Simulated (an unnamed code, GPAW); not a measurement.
# Geometry or basis: what sets the conductance of a W chain with a Pt atom bridging one bond

How well does a W chain with a Pt atom bridging one bond conduct once its atoms have relaxed, and how much do cheaper levels lose?

Method: unnamed-code plane waves; relaxation of the junction with the lead ends held, in the first sound run; inputs show where later runs differ, in GPAW 26.7.0 and the unnamed code.

### Step 1. The starting structure

The cell holds 17 atoms: 16 W and 1 Pt. Its edges and angles: a = 9.000 Å, b = 9.000 Å, c = 36.200 Å, α = 90.0°, β = 90.0°, γ = 90.0°. Regions: left lead, 8 atoms (8 W); channel, 1 atom (1 Pt); right lead, 8 atoms (8 W). Vacuum lies along a and b. The structure is stacked along c, and the current runs across the ab planes.

### Step 2. Relaxation

Transmission follows bond lengths closely, so the atoms between the held lead ends are relaxed first, from a slightly shaken start that lets symmetry break.

Contents of input.yaml:

```yaml
crystal:
  lattice:
    - [9.0, 0.0, 0.0]
    - [0.0, 9.0, 0.0]
    - [0.0, 0.0, 36.2]
  atoms:
    - { symbol: W, position: [0.5, 0.5, 0.0310773481] }
    - { symbol: W, position: [0.5, 0.5, 0.0932320442] }
    - { symbol: W, position: [0.5, 0.5, 0.1553867403] }
    - { symbol: W, position: [0.5, 0.5, 0.2175414365] }
    - { symbol: W, position: [0.5, 0.5, 0.2796961326] }
    - { symbol: W, position: [0.5, 0.5, 0.3418508287] }
    - { symbol: W, position: [0.5036708748, 0.5011281043, 0.4035580347] }
    - { symbol: W, position: [0.4957991938, 0.4936845958, 0.4661756671] }
    - { symbol: Pt, position: [0.7159237787, 0.4970928135, 0.4998160474] }
    - { symbol: W, position: [0.4998271799, 0.4924107239, 0.5346064751] }
    - { symbol: W, position: [0.493243848, 0.506198747, 0.5964838962] }
    - { symbol: W, position: [0.5, 0.5, 0.6581491713] }
    - { symbol: W, position: [0.5, 0.5, 0.7203038674] }
    - { symbol: W, position: [0.5, 0.5, 0.7824585635] }
    - { symbol: W, position: [0.5, 0.5, 0.8446132597] }
    - { symbol: W, position: [0.5, 0.5, 0.9067679558] }
    - { symbol: W, position: [0.5, 0.5, 0.9689226519] }
kpoints:
  mp_grid: { grid: [1, 1, 2] }
hamiltonian:
  xc: pbe
scf:
  occupations: { method: fermi_dirac, width: 0.1 }
relax:
  f_tol: 0.03
  max_steps: 80
  constraints: [{ sites: [0, 1, 2, 3, 4, 5, 11, 12, 13, 14, 15, 16] }]
```

Started as:

```
> dft run input.yaml --threads 4 --pin off --max-ram 8192MiB --backend cpu --events-out ev --progress --plain --runs-dir out
```

Numbers of over 12 decimals in the logs are rounded to 6 here.

Output:

```text
Engine: dft, aarch64-unknown-linux-gnu
Pseudopotentials: kind: paw
Pseudopotential: W, paw, valence charge 14, recommended cutoff 420 eV (normal), W.paw
Pseudopotential: Pt, paw, valence charge 18, recommended cutoff 420 eV (normal), Pt.paw
Functional definition: PBE
  parameter kappa = 0.804
  parameter beta = 0.066725
  exchange = pbe_x(kappa = kappa, mu = beta*pi^2/3)
  correlation = pbe_c(beta = beta)
Crystal: 17 atoms, lattice volume = 2932.200 Å³
Basis set: ecut = 420 eV, 57341 PW (Γ), exchange–correlation on 128×128×486 points (8 copies of the dense FFT grid, shifted against one another)
Bands: 146, of which v1, the nominal top of the filled ones, is band 121 counted from 1 (120 counted from 0)
Symmetry: 1 space group operations
Space group: P1 (ITA 1), of the structure as read, at distance tolerance 1.4e-4 Å
k-points: 2
Non-local potential: W, projectors of the file, l = 0: 3, l = 1: 2, l = 2: 2, l = 3: 1
Non-local potential: Pt, projectors of the file, l = 0: 3, l = 1: 2, l = 2: 2, l = 3: 1
PAW form: soft (Blöchl's): semilocal exchange-correlation on the pseudo side does not see the compensation charge
PAW one-centre angular grid: W, 590 points (default); XC on 64 Gauss nodes
PAW one-centre angular grid: Pt, 590 points (default); XC on 64 Gauss nodes
Initial density: superposition of atomic densities (neutral atoms: chi_scale 0, normalization atom), corrected by the library's trained network
Initial wavefunctions: pseudopotential atomic-orbital guess
Functional: x = pbe(κ = 0.804, μ = 0.219515), c = pbe(β = 0.066725)
SCF iter   1: F=—  HF=-178587.754469 eV  |F-HF|=—  |Δ(HF+E_count)|=         —  Δρ=6.03e-3  dr2=2.87e0  ethr=1.77e-3  ⟨swp⟩=7.0  Hψ=1089  notcnv=0
preconditioner: auto → LDOS  [metal: Δε(μ)=0.030 eV  Ē_g=2.763 eV  σ=0.100 eV  W_gap=0.07  n_scr=304 (ndim 8)  ℏωp=7.1 eV  f_vac=0.720  D(μ)=33.99/eV (n_scr^D=148)  β→1.0]
SCF iter   2: F=—  HF=-178588.401922 eV  |F-HF|=—  |Δ(HF+E_count)|=   6.47e-1  Δρ=2.83e-3  dr2=2.65e-1  ethr=1.18e-3  ⟨swp⟩=2.0  Hψ=449  notcnv=0
SCF iter   3: F=—  HF=-178588.344163 eV  |F-HF|=—  |Δ(HF+E_count)|=   5.78e-2  Δρ=9.50e-4  dr2=4.51e-2  ethr=1.09e-4  ⟨swp⟩=3.0  Hψ=575  notcnv=0
SCF iter   4: F=—  HF=-178588.340789 eV  |F-HF|=—  |Δ(HF+E_count)|=   3.37e-3  Δρ=3.19e-4  dr2=6.59e-3  ethr=1.86e-5  ⟨swp⟩=2.0  Hψ=447  notcnv=0
SCF iter   5: F=—  HF=-178588.342537 eV  |F-HF|=—  |Δ(HF+E_count)|=   1.75e-3  Δρ=1.12e-4  dr2=8.16e-4  ethr=2.72e-6  ⟨swp⟩=2.0  Hψ=476  notcnv=0
SCF iter   6: F=—  HF=-178588.342819 eV  |F-HF|=—  |Δ(HF+E_count)|=   2.82e-4  Δρ=4.73e-5  dr2=1.57e-4  ethr=3.37e-7  ⟨swp⟩=2.0  Hψ=400  notcnv=0
SCF iter   7: F=-178588.342862 eV  HF=-178588.342865 eV  |F-HF|=2.25e-6  |Δ(HF+E_count)|=   4.55e-5  Δρ=1.28e-5  dr2=9.50e-6  ethr=9.30e-9  ⟨swp⟩=3.0  Hψ=1109  notcnv=0
SCF 1 converged in 7 iterations: F = -178588.342862 eV  dr2 = 9.50e-6
  greatest PAW one-centre occupation: 1.000 electrons in one spin orbital (limit 2), on the Pt atom at site 8 (counted from 0), in its partial waves of l = 0
relax step   1: F+E_penalty+E_count = -178588.34286228 eV  Δ(F+E_penalty+E_count) = +0.000e0 eV  max|allowed force component| = 4.135e0 eV/Å  Δτ_max = 0.0000 Å  (7 SCF iters, dr2 threshold 2.25e-5 eV, accepted)
Initial density: handed on by an earlier stage of this run
Initial wavefunctions: those handed on with the density
iter 1 solved again at ethr=1.68e-3 eV; its pass at ethr=3.10e-3 eV (dr2=4.05e0 eV) is discarded
SCF iter   1: F=—  HF=-178589.107121 eV  |F-HF|=—  |Δ(HF+E_count)|=         —  Δρ=5.85e-3  dr2=5.18e0  ethr=1.68e-3  ⟨swp⟩=1.5  Hψ=908  notcnv=0
preconditioner: auto → LDOS  [metal: Δε(μ)=0.036 eV  Ē_g=2.740 eV  σ=0.100 eV  W_gap=0.09  n_scr=304 (ndim 8)  ℏωp=7.1 eV  f_vac=0.709  D(μ)=32.49/eV (n_scr^D=132)  β→1.0]
SCF iter   2: F=—  HF=-178588.909068 eV  |F-HF|=—  |Δ(HF+E_count)|=   1.98e-1  Δρ=3.39e-3  dr2=8.24e-1  ethr=1.68e-3  ⟨swp⟩=4.0  Hψ=462  notcnv=0
SCF iter   3: F=—  HF=-178588.839013 eV  |F-HF|=—  |Δ(HF+E_count)|=   7.01e-2  Δρ=1.38e-3  dr2=1.56e-1  ethr=3.40e-4  ⟨swp⟩=2.0  Hψ=594  notcnv=0
SCF iter   4: F=—  HF=-178588.817068 eV  |F-HF|=—  |Δ(HF+E_count)|=   2.19e-2  Δρ=3.43e-4  dr2=8.71e-3  ethr=6.44e-5  ⟨swp⟩=2.0  Hψ=357  notcnv=0
SCF iter   5: F=—  HF=-178588.819088 eV  |F-HF|=—  |Δ(HF+E_count)|=   2.02e-3  Δρ=1.14e-4  dr2=1.40e-3  ethr=3.60e-6  ⟨swp⟩=2.0  Hψ=399  notcnv=0
SCF iter   6: F=—  HF=-178588.819272 eV  |F-HF|=—  |Δ(HF+E_count)|=   1.84e-4  Δρ=3.86e-5  dr2=2.47e-4  ethr=5.79e-7  ⟨swp⟩=2.0  Hψ=400  notcnv=0
SCF iter   7: F=-178588.819280 eV  HF=-178588.819287 eV  |F-HF|=7.06e-6  |Δ(HF+E_count)|=   1.45e-5  Δρ=1.30e-5  dr2=1.38e-5  ethr=4.13e-8  ⟨swp⟩=2.0  Hψ=1034  notcnv=0
SCF 2 converged in 7 iterations: F = -178588.819280 eV  dr2 = 1.38e-5
relax step   2: F+E_penalty+E_count = -178588.81927969 eV  Δ(F+E_penalty+E_count) = -4.764e-1 eV  max|allowed force component| = 1.033e0 eV/Å  Δτ_max = 0.1485 Å  (7 SCF iters, dr2 threshold 1.00e-4 eV, accepted)
iter 1 solved again at ethr=4.35e-4 eV; its pass at ethr=3.10e-3 eV (dr2=1.05e0 eV) is discarded
SCF iter   1: F=—  HF=-178589.252715 eV  |F-HF|=—  |Δ(HF+E_count)|=         —  Δρ=3.41e-3  dr2=7.77e-1  ethr=4.35e-4  ⟨swp⟩=1.5  Hψ=944  notcnv=0
preconditioner: auto → LDOS  [metal: Δε(μ)=0.049 eV  Ē_g=2.675 eV  σ=0.100 eV  W_gap=0.12  n_scr=304 (ndim 8)  ℏωp=7.1 eV  f_vac=0.709  D(μ)=32.95/eV (n_scr^D=132)  β→1.0]
SCF iter   2: F=—  HF=-178589.214712 eV  |F-HF|=—  |Δ(HF+E_count)|=   3.80e-2  Δρ=2.02e-3  dr2=3.00e-1  ethr=3.21e-4  ⟨swp⟩=2.0  Hψ=423  notcnv=0
SCF iter   3: F=—  HF=-178589.189468 eV  |F-HF|=—  |Δ(HF+E_count)|=   2.52e-2  Δρ=6.21e-4  dr2=2.84e-2  ethr=1.24e-4  ⟨swp⟩=2.0  Hψ=404  notcnv=0
SCF iter   4: F=—  HF=-178589.189995 eV  |F-HF|=—  |Δ(HF+E_count)|=   5.28e-4  Δρ=2.14e-4  dr2=3.04e-3  ethr=1.17e-5  ⟨swp⟩=3.0  Hψ=429  notcnv=0
SCF iter   5: F=—  HF=-178589.189993 eV  |F-HF|=—  |Δ(HF+E_count)|=   2.37e-6  Δρ=8.28e-5  dr2=5.49e-4  ethr=1.25e-6  ⟨swp⟩=2.0  Hψ=478  notcnv=0
SCF iter   6: F=-178589.190031 eV  HF=-178589.190040 eV  |F-HF|=9.11e-6  |Δ(HF+E_count)|=   4.73e-5  Δρ=2.37e-5  dr2=4.09e-5  ethr=2.76e-8  ⟨swp⟩=3.0  Hψ=1143  notcnv=0
SCF 3 converged in 6 iterations: F = -178589.190031 eV  dr2 = 4.09e-5
relax step   3: F+E_penalty+E_count = -178589.19003125 eV  Δ(F+E_penalty+E_count) = -3.708e-1 eV  max|allowed force component| = 1.002e0 eV/Å  Δτ_max = 0.1950 Å  (6 SCF iters, dr2 threshold 6.67e-5 eV, accepted)
[... from here on, the SCF cycles and remarks between the steps are left out ...]
[...]
relax step  10: F+E_penalty+E_count = -178591.94116192 eV  Δ(F+E_penalty+E_count) = -3.330e-1 eV  max|allowed force component| = 9.709e-1 eV/Å  Δτ_max = 0.1949 Å  (7 SCF iters, dr2 threshold 1.00e-4 eV, accepted)
relax step  11: F+E_penalty+E_count = -178592.24888057 eV  Δ(F+E_penalty+E_count) = -3.077e-1 eV  max|allowed force component| = 4.660e-1 eV/Å  Δτ_max = 0.1947 Å  (7 SCF iters, dr2 threshold 1.00e-4 eV, accepted)
relax step  12: F+E_penalty+E_count = -178592.46372591 eV  Δ(F+E_penalty+E_count) = -2.148e-1 eV  max|allowed force component| = 5.458e-1 eV/Å  Δτ_max = 0.1971 Å  (8 SCF iters, dr2 threshold 5.00e-5 eV, accepted)
relax step  13: F+E_penalty+E_count = -178592.58731416 eV  Δ(F+E_penalty+E_count) = -1.236e-1 eV  max|allowed force component| = 3.984e-1 eV/Å  Δτ_max = 0.1949 Å  (7 SCF iters, dr2 threshold 6.86e-5 eV, accepted)
relax step  14: F+E_penalty+E_count = -178592.65479327 eV  Δ(F+E_penalty+E_count) = -6.748e-2 eV  max|allowed force component| = 3.300e-1 eV/Å  Δτ_max = 0.2000 Å  (7 SCF iters, dr2 threshold 8.46e-5 eV, accepted)
relax step  15: F+E_penalty+E_count = -178592.71059786 eV  Δ(F+E_penalty+E_count) = -5.580e-2 eV  max|allowed force component| = 3.589e-1 eV/Å  Δτ_max = 0.1957 Å  (7 SCF iters, dr2 threshold 5.80e-5 eV, accepted)
relax step  16: F+E_penalty+E_count = -178592.75708224 eV  Δ(F+E_penalty+E_count) = -4.648e-2 eV  max|allowed force component| = 2.412e-1 eV/Å  Δτ_max = 0.2000 Å  (7 SCF iters, dr2 threshold 8.84e-5 eV, accepted)
relax step  17: F+E_penalty+E_count = -178592.79079292 eV  Δ(F+E_penalty+E_count) = -3.371e-2 eV  max|allowed force component| = 3.286e-1 eV/Å  Δτ_max = 0.1962 Å  (7 SCF iters, dr2 threshold 2.63e-5 eV, accepted)
relax step  18: F+E_penalty+E_count = -178592.81649137 eV  Δ(F+E_penalty+E_count) = -2.570e-2 eV  max|allowed force component| = 1.155e-1 eV/Å  Δτ_max = 0.2000 Å  (7 SCF iters, dr2 threshold 4.88e-5 eV, accepted)
relax step  19: F+E_penalty+E_count = -178592.82202783 eV  Δ(F+E_penalty+E_count) = -5.536e-3 eV  max|allowed force component| = 7.460e-2 eV/Å  Δτ_max = 0.0825 Å  (8 SCF iters, dr2 threshold 1.65e-6 eV, accepted)
relax step  20: F+E_penalty+E_count = -178592.82483976 eV  Δ(F+E_penalty+E_count) = -2.812e-3 eV  max|allowed force component| = 3.208e-2 eV/Å  Δτ_max = 0.0865 Å  (9 SCF iters, accepted)
relax step  21: F+E_penalty+E_count = -178592.82526669 eV  Δ(F+E_penalty+E_count) = -4.269e-4 eV  max|allowed force component| = 1.089e-2 eV/Å  Δτ_max = 0.0238 Å  (8 SCF iters, accepted)
relax step  22: F+E_penalty+E_count = -178592.82560628 eV  Δ(F+E_penalty+E_count) = -3.396e-4 eV  max|allowed force component| = 3.286e-2 eV/Å  Δτ_max = 0.0645 Å  (9 SCF iters, accepted)
relax step  23: F+E_penalty+E_count = -178592.82592802 eV  Δ(F+E_penalty+E_count) = -3.217e-4 eV  max|allowed force component| = 3.204e-2 eV/Å  Δτ_max = 0.0216 Å  (8 SCF iters, accepted)
relax step  24: F+E_penalty+E_count = -178592.82656494 eV  Δ(F+E_penalty+E_count) = -6.369e-4 eV  max|allowed force component| = 9.070e-3 eV/Å  Δτ_max = 0.0394 Å  (7 SCF iters, dr2 threshold 9.77e-7 eV, accepted)
relax step  25: F+E_penalty+E_count = -178592.82656531 eV  Δ(F+E_penalty+E_count) = -3.738e-7 eV  max|allowed force component| = 8.978e-3 eV/Å  Δτ_max = 0.0000 Å  (4 SCF iters, accepted)
relax step  26: F+E_penalty+E_count = -178592.82690801 eV  Δ(F+E_penalty+E_count) = -3.427e-4 eV  max|allowed force component| = 3.946e-2 eV/Å  Δτ_max = 0.0700 Å  (9 SCF iters, accepted)
relax step  27: F+E_penalty+E_count = -178592.82702156 eV  Δ(F+E_penalty+E_count) = -1.135e-4 eV  max|allowed force component| = 2.100e-2 eV/Å  Δτ_max = 0.0091 Å  (6 SCF iters, dr2 threshold 1.53e-6 eV, accepted)
iter 1 solved again at ethr=1.58e-10 eV; its pass at ethr=3.10e-3 eV (dr2=3.83e-7 eV) is discarded
SCF iter   1: F=—  HF=-178592.827056 eV  |F-HF|=—  |Δ(HF+E_count)|=         —  Δρ=2.48e-6  dr2=3.84e-7  ethr=1.58e-10  ⟨swp⟩=1.5  Hψ=689  notcnv=0
preconditioner: auto → LDOS  [metal: Δε(μ)=0.038 eV  Ē_g=2.655 eV  σ=0.100 eV  W_gap=0.09  n_scr=304 (ndim 8)  ℏωp=7.1 eV  f_vac=0.707  D(μ)=29.87/eV (n_scr^D=110)  β→1.0]
SCF iter   2: F=—  HF=-178592.827022 eV  |F-HF|=—  |Δ(HF+E_count)|=   3.39e-5  Δρ=2.10e-6  dr2=4.01e-7  ethr=1.58e-10  ⟨swp⟩=2.0  Hψ=515  notcnv=0
SCF iter   3: F=—  HF=-178592.827022 eV  |F-HF|=—  |Δ(HF+E_count)|=   1.64e-8  Δρ=1.33e-6  dr2=1.84e-7  ethr=1.58e-10  ⟨swp⟩=2.0  Hψ=460  notcnv=0
SCF iter   4: F=-178592.827022 eV  HF=-178592.827022 eV  |F-HF|=2.83e-8  |Δ(HF+E_count)|=   2.01e-9  Δρ=6.39e-7  dr2=3.54e-8  ethr=4.13e-11  ⟨swp⟩=2.0  Hψ=874  notcnv=0
SCF 28 converged in 4 iterations: F = -178592.827022 eV  dr2 = 3.54e-8
relax step  28: F+E_penalty+E_count = -178592.82702173 eV  Δ(F+E_penalty+E_count) = -1.758e-7 eV  max|allowed force component| = 2.092e-2 eV/Å  Δτ_max = 0.0000 Å  (4 SCF iters, accepted)
SCF converged after 4 iterations
Free energy (F): -178592.827022 eV
Harris-Foulkes:  -178592.827022 eV  (|F-HF|=2.83e-8)
Internal energy: -178591.833560 eV  (E = F + TS)
E sigma→0 (E₀):  -178592.330291 eV
Entropy (-TS):   -0.993462 eV (-58.439 meV/atom)
Fermi energy:    -1.934487 eV
--- Per-component energies (eV) ---
  E_band       = -7157.741215
  E_kinetic    = 7780.671888
  E_local      = -60876.506349  (includes V_loc(G=0)·N_el)
  E_nonlocal   = 310.082134
  E_hartree    = 25976.083477
  E_xc         = -4449.181218
  E_vxc        = -4011.416614  (∫ρ·V_xc dr)
  E_paw        = -146477.135981  (= ΣΔE_a)
  E_vpaw       = -2312.740426  (= ΣTr[D̂ρ^β])
  E_aug_tail   = -0.000807  (compensation charges beyond the density's cutoff)
  E_ewald      = -855.846703
  E_smearing   = -0.993462  (= −TS)
  E_closure    = 0.000000  (closes the sum)
  Σ components = -178592.827022   (vs F -178592.827022, Δ=0.00e0)
--- Forces (eV/Å), atoms counted from 1 ---
  atom   1  W     -0.00446438    -0.00431376    -0.14520255
  atom   2  W      0.01384999     0.01317461     0.04115800
  atom   3  W      0.00979268     0.01020105     0.14053227
  atom   4  W      0.00397893     0.00311570    -0.33576019
  atom   5  W      0.28197292     0.27578616     0.31003462
  atom   6  W     -0.34520650    -0.34010659     2.42428492
  atom   7  W     -0.00662128    -0.00423321    -0.00153965
  atom   8  W      0.00606895     0.00611719     0.00091091
  atom   9  Pt    -0.00867211    -0.00705077     0.00247234
  atom  10  W      0.01944618     0.02069913     0.01804591
  atom  11  W     -0.01987495    -0.02092143    -0.01275396
  atom  12  W     -0.09478939    -0.09546034    -0.41783743
  atom  13  W      0.11671306     0.11517875    -2.95331203
  atom  14  W      0.00887662     0.00843633     1.08971905
  atom  15  W      0.00807053     0.00833809    -0.29332859
  atom  16  W      0.00056659     0.00020765    -0.04726850
  atom  17  W      0.01052786     0.01052910     0.17988869
  max |Σ_I F_I| component: 3.02e-4 eV/Å
--- Relaxed structure (28 steps of the walk, 28 accepted, 0 SCFs on fresh bases) ---
  F+E_penalty+E_count = -178592.82702173 eV   max|allowed force component| = 2.092e-2 eV/Å
  atoms:
    - { symbol: W, position: [0.5, 0.5, 0.031077] }
    - { symbol: W, position: [0.5, 0.5, 0.0932320442] }
    - { symbol: W, position: [0.5, 0.5, 0.1553867403] }
    - { symbol: W, position: [0.5, 0.5, 0.2175414365] }
    - { symbol: W, position: [0.5, 0.5, 0.2796961326] }
    - { symbol: W, position: [0.5, 0.5, 0.341851] }
    - { symbol: W, position: [0.651649, 0.647857, 0.381754] }
    - { symbol: W, position: [0.517705, 0.516786, 0.421454] }
    - { symbol: Pt, position: [0.584390, 0.582208, 0.487728] }
    - { symbol: W, position: [0.490472, 0.489749, 0.550389] }
    - { symbol: W, position: [0.604262, 0.602822, 0.595147] }
    - { symbol: W, position: [0.5, 0.5, 0.658149] }
    - { symbol: W, position: [0.5, 0.5, 0.7203038674] }
    - { symbol: W, position: [0.5, 0.5, 0.7824585635] }
    - { symbol: W, position: [0.5, 0.5, 0.8446132597] }
    - { symbol: W, position: [0.5, 0.5, 0.906768] }
    - { symbol: W, position: [0.5, 0.5, 0.968923] }
```

Run time: 12 min. Hardware: 4 threads of Arm Neoverse N1, shared host; peak memory 4.1 GiB; 47 min of CPU time.

Relaxation path (22 of 28):

| step | energy less that of the first step (eV) | largest force component (eV/Å) |
| --- | --- | --- |
| 1 | 0.0000 | 4.1345 |
| 2 | -0.4764 | 1.0330 |
| 4 | -1.3071 | 1.1197 |
| 5 | -1.8052 | 1.1862 |
| 6 | -2.3319 | 1.1318 |
| 7 | -2.5902 | 0.9008 |
| 9 | -3.2653 | 0.9479 |
| 10 | -3.5983 | 0.9709 |
| 11 | -3.9060 | 0.4660 |
| 13 | -4.2445 | 0.3984 |
| 14 | -4.3119 | 0.3300 |
| 15 | -4.3677 | 0.3589 |
| 16 | -4.4142 | 0.2412 |
| 18 | -4.4736 | 0.1155 |
| 19 | -4.4792 | 0.0746 |
| 20 | -4.4820 | 0.0321 |
| 22 | -4.4827 | 0.0329 |
| 23 | -4.4831 | 0.0320 |
| 24 | -4.4837 | 0.0091 |
| 25 | -4.4837 | 0.0090 |
| 27 | -4.4842 | 0.0210 |
| 28 | -4.4842 | 0.0209 |

The atoms that moved most (Å):

| atom | dx | dy | dz | length |
| --- | --- | --- | --- | --- |
| W7 | 1.332 | 1.321 | -0.789 | 2.035 |
| W8 | 0.197 | 0.208 | -1.619 | 1.644 |
| Pt9 | -1.184 | 0.766 | -0.438 | 1.476 |
| W11 | 0.999 | 0.870 | -0.048 | 1.325 |
| W10 | -0.084 | -0.024 | 0.571 | 0.578 |

Final coordinates:

```cif
data_structure
_symmetry_space_group_name_H-M 'P 1'
_symmetry_Int_Tables_number 1
_cell_length_a 9.0000
_cell_length_b 9.0000
_cell_length_c 36.2000
_cell_angle_alpha 90.000
_cell_angle_beta 90.000
_cell_angle_gamma 90.000
_cell_volume 2932.20
loop_
_atom_site_label
_atom_site_type_symbol
_atom_site_fract_x
_atom_site_fract_y
_atom_site_fract_z
_atom_site_occupancy
W1 W 0.50000 0.50000 0.03108 1
W2 W 0.50000 0.50000 0.09323 1
W3 W 0.50000 0.50000 0.15539 1
W4 W 0.50000 0.50000 0.21754 1
W5 W 0.50000 0.50000 0.27970 1
W6 W 0.50000 0.50000 0.34185 1
W7 W 0.65165 0.64786 0.38175 1
W8 W 0.51771 0.51679 0.42145 1
Pt9 Pt 0.58439 0.58221 0.48773 1
W10 W 0.49047 0.48975 0.55039 1
W11 W 0.60426 0.60282 0.59515 1
W12 W 0.50000 0.50000 0.65815 1
W13 W 0.50000 0.50000 0.72030 1
W14 W 0.50000 0.50000 0.78246 1
W15 W 0.50000 0.50000 0.84461 1
W16 W 0.50000 0.50000 0.90677 1
W17 W 0.50000 0.50000 0.96892 1
```

Numbers from this step:

* free energy: -178592.8270 eV
* smearing term TS: 0.9935 eV
* symmetry operations: 1

The relaxation lowered the energy of the cell by 4.48 eV.

[end of part 1 of 4]

[Logs are printed without paths, hosts, clocks, repeated set-up lines and the standing remarks that a program may print on its own settings, such as how far it seeks lower states.]

[Hosts, paths, dates, database ids (printed as entryN), source tags and the programs' standing remarks are cut or masked in the printed files.]
